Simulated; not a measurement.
## Lattice dynamics of MgAs2 (built on the sites of a database entry of SrN2)

Task: relax MgAs2 (built on the sites of a database entry of SrN2), then find its harmonic phonons.

Program: an electronic-structure code. Level of theory: DFT PBE+D3(BJ), scalar-relativistic, plane waves, PAW. Results are calculated unless marked as measured.

The structure was built from a prototype and need not be the compound's stable phase.

### Step 1. Set-up

The structure is tetragonal, space group I4/mmm (No. 139). The conventional cell has a = 3.542 Å, b = 3.542 Å, c = 5.838 Å, α = 90.00°, β = 90.00°, γ = 90.00°. Nearest to Mg lie 10 As at 2.35 to 2.57 Å. As has 1 As at 1.14 Å and 5 Mg at 2.35 to 2.57 Å nearest. Farther neighbours are not listed.

### Step 2. Coarse relaxation

The start is far from rest, so a relaxation with loose tolerances brings it close first.

Input file input.yaml:

```yaml
crystal:
  lattice:
    - [-1.77101, 1.77101, 2.91889]
    - [1.77101, -1.77101, 2.91889]
    - [1.77101, 1.77101, -2.91889]
  atoms:
    - { symbol: Mg, position: [0.0, 0.0, 0.0] }
    - { symbol: As, position: [0.4024, 0.4024, 0.0] }
    - { symbol: As, position: [0.5976, 0.5976, 0.0] }
kpoints:
  mp_grid: { grid: [8, 8, 8] }
hamiltonian:
  xc: pbe
  dispersion: d3bj
scf:
  occupations: { method: gaussian, width: 0.1 }
output:
  forces: true
  stress: true
  eigenvalues: true
relax:
  adjacent_minimum: "off"
  f_tol: 0.05
  max_steps: 80
  cell: { stress_tol: 0.5 }
```

On the command line:

```console
$ dft run input.yaml --threads 8 --pin off --max-ram 14336MiB --backend cpu --events-out ev --progress --plain --runs-dir out
```

Numbers of over 12 decimals in the logs are rounded to 6 here.

Log:

```text
The last accepted step is kept in <dir> (removed where the run ends without a failure and the disk answers)
Engine: dft, x86_64-unknown-linux-gnu
Pseudopotentials: kind: paw
Pseudopotential: Mg, paw, valence charge 10, recommended cutoff 420 eV (normal), Mg.paw
Pseudopotential: As, paw, valence charge 15, recommended cutoff 420 eV (normal), As.paw
Functional definition: PBE
  parameter kappa = 0.804
[...]
F+E_penalty+E_count = -11637.44142047 eV   max|allowed force component| = 1.552e-2 eV/Å   (the final SCF, on the basis selected at the relaxed cell)
  cell:  # Å, volume = 55.9813 Å³
    - [-1.807129, 1.807129, 4.285534]
    - [1.807129, -1.807129, 4.285534]
    - [1.807129, 1.807129, -4.285534]
  atoms:
    - { symbol: Mg, position: [-2.600103192445938e-19, -2.6001031924459365e-19, 0] }
    - { symbol: As, position: [0.351922, 0.351922, 0] }
    - { symbol: As, position: [0.648078, 0.648078, 0] }
[key lines of the parts left out:]
SCF converged after 5 iterations
Free energy (F): -11637.441420 eV
Fermi energy:    10.794904 eV
P = ⅓ Tr σ = 0.1740 GPa (1.740 kbar)
```

Elapsed: 7 s, on 8 threads of AMD EPYC 9R14 (Zen 4), shared host; peak memory 0.54 GiB.

Relaxation path:

| step | energy less that of the first step (eV) | largest force component (eV/Å) | pressure (GPa) | volume (Å³) |
| --- | --- | --- | --- | --- |
| 1 | 0.0000 | 433.5759 | 765.67 | 36.62 |
| 2 | -70.3168 | 48.3521 | 175.87 | 37.44 |
| 3 | -74.3497 | 36.4605 | 131.30 | 40.18 |
| 4 | -79.6257 | 18.7964 | 79.31 | 43.57 |
| 5 | -82.6337 | 8.0726 | 46.00 | 46.80 |
| 6 | -84.0514 | 2.9702 | 25.82 | 49.97 |
| 7 | -84.6920 | 0.8921 | 13.44 | 52.70 |
| 8 | -84.9474 | 0.2746 | 4.59 | 55.31 |
| 9 | -85.0024 | 0.0956 | -1.31 | 56.62 |
| 10 | -85.0234 | 0.0749 | -0.35 | 55.82 |
| 11 | -85.0288 | 0.0331 | -0.08 | 55.58 |
| 12* | -85.3281 | 0.0009 | 2.88 | 55.58 |
| 13 | -85.4400 | 0.0568 | 1.70 | 55.56 |
| 14 | -85.4901 | 0.0580 | 0.98 | 55.54 |
| 15 | -85.4947 | 0.0167 | 0.15 | 55.98 |
| 16* | -85.4952 | 0.0155 | 0.17 | 55.98 |

Relaxation steps marked * repeat the geometry before them on a plane-wave basis chosen anew for their cell, so energy and pressure can jump there.

Forces are held to the 16 operations that the run works with; a distortion that breaks them can't arise in this run.

| cell as run | before | after | change |
| --- | --- | --- | --- |
| a (Å) | 3.846 | 4.990 | +29.7 % |
| b (Å) | 3.846 | 4.990 | +29.7 % |
| c (Å) | 3.846 | 4.990 | +29.7 % |
| α (°) | 125.17 | 137.53 | +9.9 % |
| β (°) | 125.17 | 137.53 | +9.9 % |
| γ (°) | 81.26 | 61.62 | -24.2 % |
| volume (Å³/atom) | 12.21 | 18.66 | +52.9 % |

The atoms that moved most (Å, as changes of fractional coordinates times the final cell):

| atom | dx | dy | dz | length |
| --- | --- | --- | --- | --- |
| As3 | 0.000 | 0.000 | 0.433 | 0.433 |
| As2 | 0.000 | 0.000 | -0.433 | 0.433 |

The relaxed structure:

```xyz
3
Lattice="-1.8071 1.8071 4.2855 1.8071 -1.8071 4.2855 1.8071 1.8071 -4.2855" Properties=species:S:1:pos:R:3 pbc="T T T"
Mg    0.0000    0.0000    0.0000
As    0.0000    0.0000    3.0163
As    0.0000    0.0000    5.5547
```

This step gave:

```
pressure          : 0.1740 GPa
volume per atom   : 18.66 Å³
gap on the k-mesh : 0 eV
```

In this step the volume went from 12.21 to 18.66 Å³/atom.

### Step 3. Bringing the structure to rest

Harmonic phonons are second derivatives at a point where the forces vanish, and they are wanted at zero stress, so atoms and cell are relaxed first.

input.yaml, the sections that differ from step 2:

```yaml
crystal:
  lattice:
    - [-1.8071289818, 1.8071289818, 4.2855340957]
    - [1.8071289818, -1.8071289818, 4.2855340957]
    - [1.8071289818, 1.8071289818, -4.2855340957]
  atoms:
    - { symbol: Mg, position: [0.0, 0.0, 0.0] }
    - { symbol: As, position: [0.3519222776, 0.3519222776, 0.0] }
    - { symbol: As, position: [0.6480777224, 0.6480777224, 0.0] }
kpoints:
  mp_grid: { grid: [16, 16, 16] }
relax:
  adjacent_minimum: "off"
  f_tol: 0.005
  max_steps: 80
  cell: { stress_tol: 0.05 }
# hamiltonian, scf, output: as in step 2
```

Log:

```text
[...]
Crystal: 3 atoms, lattice volume = 55.981 Å³
Basis set: ecut = 420 eV, 1075 PW (Γ), exchange–correlation on 72×72×72 points (8 copies of the dense FFT grid, shifted against one another)
Bands: 24, of which v1, the nominal top of the filled ones, is band 20 counted from 1 (19 counted from 0)
Symmetry: 16 space group operations
[...]
k-points: 349 of 4096
[...]
--- Relaxed structure (5 steps of the walk, 5 accepted, 1 SCFs on fresh bases) ---
[...]
cell:  # Å, volume = 56.5568 Å³
    - [-1.812455, 1.812455, 4.304177]
    - [1.812455, -1.812455, 4.304177]
    - [1.812455, 1.812455, -4.304177]
  atoms:
    - { symbol: Mg, position: [0, 0, 0] }
    - { symbol: As, position: [0.354015, 0.354015, 0] }
    - { symbol: As, position: [0.645985, 0.645985, 0] }
[key lines of the parts left out:]
SCF converged after 5 iterations
Free energy (F): -11637.429243 eV
Fermi energy:    10.613898 eV
P = ⅓ Tr σ = -0.0056 GPa (-0.056 kbar)
```

The job ended after 11 s (8 threads; peak memory 0.8 GiB).

Relaxation path:

| step | energy less that of the first step (eV) | largest force component (eV/Å) | pressure (GPa) | volume (Å³) |
| --- | --- | --- | --- | --- |
| 1 | 0.0000 | 0.0428 | 0.29 | 55.98 |
| 2 | -0.0007 | 0.0527 | -0.28 | 56.58 |
| 3 | -0.0011 | 0.0211 | 0.01 | 56.63 |
| 4 | -0.0012 | 0.0059 | -0.02 | 56.54 |
| 5 | -0.0013 | 0.0011 | -0.01 | 56.56 |
| 6* | -0.0013 | 0.0011 | -0.01 | 56.56 |

Relaxation steps marked * repeat the geometry before them on a plane-wave basis chosen anew for their cell, so energy and pressure can jump there.

Forces are held to the 16 operations that the run works with; a distortion that breaks them can't arise in this run.

| conventional cell, symmetrised | before | after | change |
| --- | --- | --- | --- |
| a (Å) | 3.614 | 3.625 | +0.3 % |
| b (Å) | 3.614 | 3.625 | +0.3 % |
| c (Å) | 8.571 | 8.608 | +0.4 % |
| volume (Å³/atom) | 18.66 | 18.85 | +1.0 % |

The atoms that moved most (Å, as changes of fractional coordinates times the final cell):

| atom | dx | dy | dz | length |
| --- | --- | --- | --- | --- |
| As3 | 0.000 | 0.000 | -0.018 | 0.018 |
| As2 | 0.000 | 0.000 | 0.018 | 0.018 |

The relaxed structure:

```cif
data_structure
_symmetry_space_group_name_H-M 'P 1'
_symmetry_Int_Tables_number 1
_cell_length_a 5.0096
_cell_length_b 5.0096
_cell_length_c 5.0096
_cell_angle_alpha 137.579
_cell_angle_beta 137.579
_cell_angle_gamma 61.549
_cell_volume 56.56
loop_
_atom_site_label
_atom_site_type_symbol
_atom_site_fract_x
_atom_site_fract_y
_atom_site_fract_z
_atom_site_occupancy
Mg1 Mg 0.00000 0.00000 0.00000 1
As2 As 0.35402 0.35402 0.00000 1
As3 As 0.64598 0.64598 0.00000 1
```

Numbers from this step:

* pressure: -0.005577 GPa
* volume per atom: 18.85 Å³

In this step the volume went from 18.66 to 18.85 Å³/atom.

### Step 4. Relaxing to small forces for the phonons

Phonons need a cell at rest on their own settings, so the relaxation is repeated with tight tolerances on forces and stress on the k mesh and occupations of the first response run.

input.yaml, the sections that differ from step 3:

```yaml
crystal:
  lattice:
    - [-1.8124549763, 1.8124549763, 4.304176956]
    - [1.8124549763, -1.8124549763, 4.304176956]
    - [1.8124549763, 1.8124549763, -4.304176956]
  atoms:
    - { symbol: Mg, position: [0.0, 0.0, 0.0] }
    - { symbol: As, position: [0.3540153495, 0.3540153495, 0.0] }
    - { symbol: As, position: [0.6459846505, 0.6459846505, 0.0] }
scf:
  occupations: { method: methfessel_paxton, width: 0.2 }
relax:
  adjacent_minimum: "off"
  f_tol: 0.001
  max_steps: 60
  cell: { stress_tol: 0.01 }
# kpoints, hamiltonian, output: as in step 3
```

Log:

```text
[...]
Crystal: 3 atoms, lattice volume = 56.557 Å³
Basis set: ecut = 420 eV, 1075 PW (Γ), exchange–correlation on 72×72×72 points (8 copies of the dense FFT grid, shifted against one another)
Bands: 24, of which v1, the nominal top of the filled ones, is band 20 counted from 1 (19 counted from 0)
Symmetry: 16 space group operations
[...]
k-points: 349 of 4096
[...]
--- Relaxed structure (4 steps of the walk, 4 accepted, 1 SCFs on fresh bases) ---
[...]
cell:  # Å, volume = 56.5255 Å³
    - [-1.812478, 1.812478, 4.301693]
    - [1.812478, -1.812478, 4.301693]
    - [1.812478, 1.812478, -4.301693]
  atoms:
    - { symbol: Mg, position: [0, 0, 0] }
    - { symbol: As, position: [0.353901, 0.353901, 0] }
    - { symbol: As, position: [0.646099, 0.646099, 0] }
[key lines of the parts left out:]
SCF converged after 4 iterations
Free energy (F): -11637.426071 eV
Fermi energy:    10.625405 eV
P = ⅓ Tr σ = -0.0002 GPa (-0.002 kbar)
```

It took 8.8 s on 8 threads; peak memory 0.8 GiB; 61 s of CPU time.

Little changed from the start: no atom moved by 0.005 Å and no cell edge by 0.1 %.

Numbers from this step:

* pressure: -2.27e-4 GPa
* volume per atom: 18.84 Å³

The largest force component left is 0.34 meV/Å and the pressure is 0.000 GPa, within the tolerances set. The cell now holds 18.84 Å³/atom.

### Step 5. Zone-centre response

The zone centre comes first: it holds the modes that light can see, as far as symmetry allows. No field response is asked, since the mesh shows no gap.

input.yaml, the sections that differ from step 4:

```yaml
crystal:
  lattice:
    - [-1.8124776068, 1.8124776068, 4.3016932917]
    - [1.8124776068, -1.8124776068, 4.3016932917]
    - [1.8124776068, 1.8124776068, -4.3016932917]
  atoms:
    - { symbol: Mg, position: [0.0, 0.0, 0.0] }
    - { symbol: As, position: [0.3539007466, 0.3539007466, 0.0] }
    - { symbol: As, position: [0.6460992534, 0.6460992534, 0.0] }
output:
  eigenvalues: true
phonons:
  method: dfpt
# kpoints, hamiltonian, scf: as in step 4
# relax: removed
```

Log:

```text
zone centre: on kpoints.mp_grid the ground state, and the responses unless they are solved on pairs of k-points, stand on 621 of the mesh's 4096 k-points, reduced under 4 symmetry operations, with k and −k counted as one. Each operation leaves every solved displacement unchanged or reverses it
[...]
Crystal: 3 atoms, lattice volume = 56.526 Å³
Basis set: ecut = 420 eV, 1075 PW (Γ), exchange–correlation on 72×72×72 points (8 copies of the dense FFT grid, shifted against one another)
Bands: 24, of which v1, the nominal top of the filled ones, is band 20 counted from 1 (19 counted from 0)
Symmetry: 16 space group operations
k-points: 621 of 4096 (irreducible under 4 space group operations, time reversal used)
[...]
SCF iter   1: F=—  HF=-11637.426747 eV  |F-HF|=—  |Δ(HF+E_count)|=         —  Δρ=1.96e-3  dr2=2.37e-3  ethr=1.77e-3  ⟨swp⟩=5.1  Hψ=59756  notcnv=0
[...]
SCF iter  10: F=-11637.426071 eV  HF=-11637.426071 eV  |F-HF|=3.64e-12  |Δ(HF+E_count)|=  5.46e-12  S|Δr|=    0.00e0  Δρ=7.42e-8  dr2=3.11e-12  ethr=1.00e-12  ⟨swp⟩=5.8  Hψ=70138  notcnv=0
SCF 1 converged in 10 iterations: F = -11637.426071 eV  dr2 = 3.11e-12
[...]
DFPT response loops at Γ: preconditioner auto → Kerker (q_TF=auto, 2.575 Å⁻¹) (partly filled bands, converged f_vac=0.000); β = 1.00, the filter's whole step (`scf.mixing.beta` (0.50) is not read by the response loops under this deck's `scf.mixing.preconditioner`; to damp them name `kerker` or `kerker_dos`, under which they read `scf.mixing.beta`, and type it under 1.00, their step now; both keys bind the ground state too); Broyden in place of MSR1
SCF converged after 10 iterations
[...]
Free energy (F): -11637.426071 eV
[...]
Internal energy: -11637.425892 eV  (E = F + TS)
E sigma→0 (E₀):  -11637.426026 eV
Entropy (-TS):   -0.000179 eV (-0.060 meV/atom)
Fermi energy:    10.625405 eV
[...]
--- Band table (eV; the first three rows and the last of 621) ---
  k-point 0: bands = [... 16 lower, 5.6854, 10.0794, 10.0794, 10.4882, 10.4882, 11.1309, 13.0788, 15.1715]
  k-point 1: bands = [... 16 lower, 5.7194, 9.5895, 9.8489, 10.0385, 10.2320, 11.8351, 13.6678, 15.5573]
  k-point 2: bands = [... 16 lower, 5.8002, 9.0350, 9.2580, 9.2982, 9.6484, 13.0068, 14.7824, 16.5135]
  k-point 620: bands = [... 16 lower, 8.4867, 8.4867, 8.6179, 13.1804, 13.6591, 13.6844, 13.6844, 13.6991]
--- Phonons (Γ-DFPT): 4 representative perturbations + reference, on 621 of 4096 k-points (Σ response iterations 12) ---
  k mesh reduced under 4 symmetry operations, with k and −k counted as one. Each operation leaves every solved displacement unchanged or reverses it
  ASR residual: 1.846e-5 → 0.000e0 eV/Å²; symmetrization residual: 6.204e-7 eV/Å²
  pairwise dispersion correction: d3bj (s6 = 1.0, s8 = 0.7875, a1 = 0.4289, a2_bohr = 4.4407), with the weights of each atom's references fixed at the reference crystal's, and the forces and stress that the weights' published response gives there kept as a pressure on the atom's counted neighbours (hamiltonian.dispersion)
  ASR residual per site (eV/Å²): 1.32e-5 1.85e-5 1.85e-5
  Γ frequencies (cm⁻¹): 0.00 0.00 0.00 90.24 90.24 150.28 175.32 221.85 221.85
  non-analytic LO–TO correction: not included (Born effective charges unavailable; polar crystals: no LO–TO splitting at Γ)
```

Run time: 41 s. Hardware: 8 threads; peak memory 2.7 GiB.

This step gave:

| Item | Value |
| --- | --- |
| sum-rule residual before enforcement | 1.85e-5 eV/Å² |
| point group | 4/mmm |
| highest optical mode at the zone centre (no LO-TO term) | 221.8 cm⁻¹ |
| lowest optical zone-centre mode | 90.24 cm⁻¹ |

Patterns of degenerate modes are one choice out of their space. Modes at Γ, with each element's share of the kinetic energy:

```
mode  frequency (cm⁻¹)  symmetry  Mg %  As %
   1               0.0  acoustic    14    86
   2               0.0  acoustic    14    86
   3               0.0  acoustic    14    86
   4              90.2        Eg     0   100
   5              90.2        Eg     0   100
   6             150.3       A1g     0   100
   7             175.3       A2u    86    14
   8             221.8        Eu    86    14
   9             221.8        Eu    86    14
```

Displacements in mode 4 (90.2 cm⁻¹), the largest set to 1:
```
Mg1  0.00  0.00  0.00
As2  1.00 -0.17  0.00
As3 -1.00  0.17  0.00
```

Displacements in mode 8 (221.8 cm⁻¹), the largest set to 1:
```
Mg1  1.00  0.00  0.00
As2 -0.16  0.00  0.00
As3 -0.16  0.00  0.00
```

Before it was imposed, the acoustic sum rule was missed by 1.8e-5 eV/Å². Small misses are needed for a sound result but don't prove that mesh and cutoff are converged. The lowest optical mode is real, 90.2 cm⁻¹.

[end of part 1 of 2]

[Logs are printed without paths, hosts, clocks, repeated set-up lines and the standing remarks that a program may print on its own settings, such as how far it seeks lower states.]

[Hosts, paths, dates, database ids (printed as entryN), source tags and the programs' standing remarks are cut or masked in the printed files.]
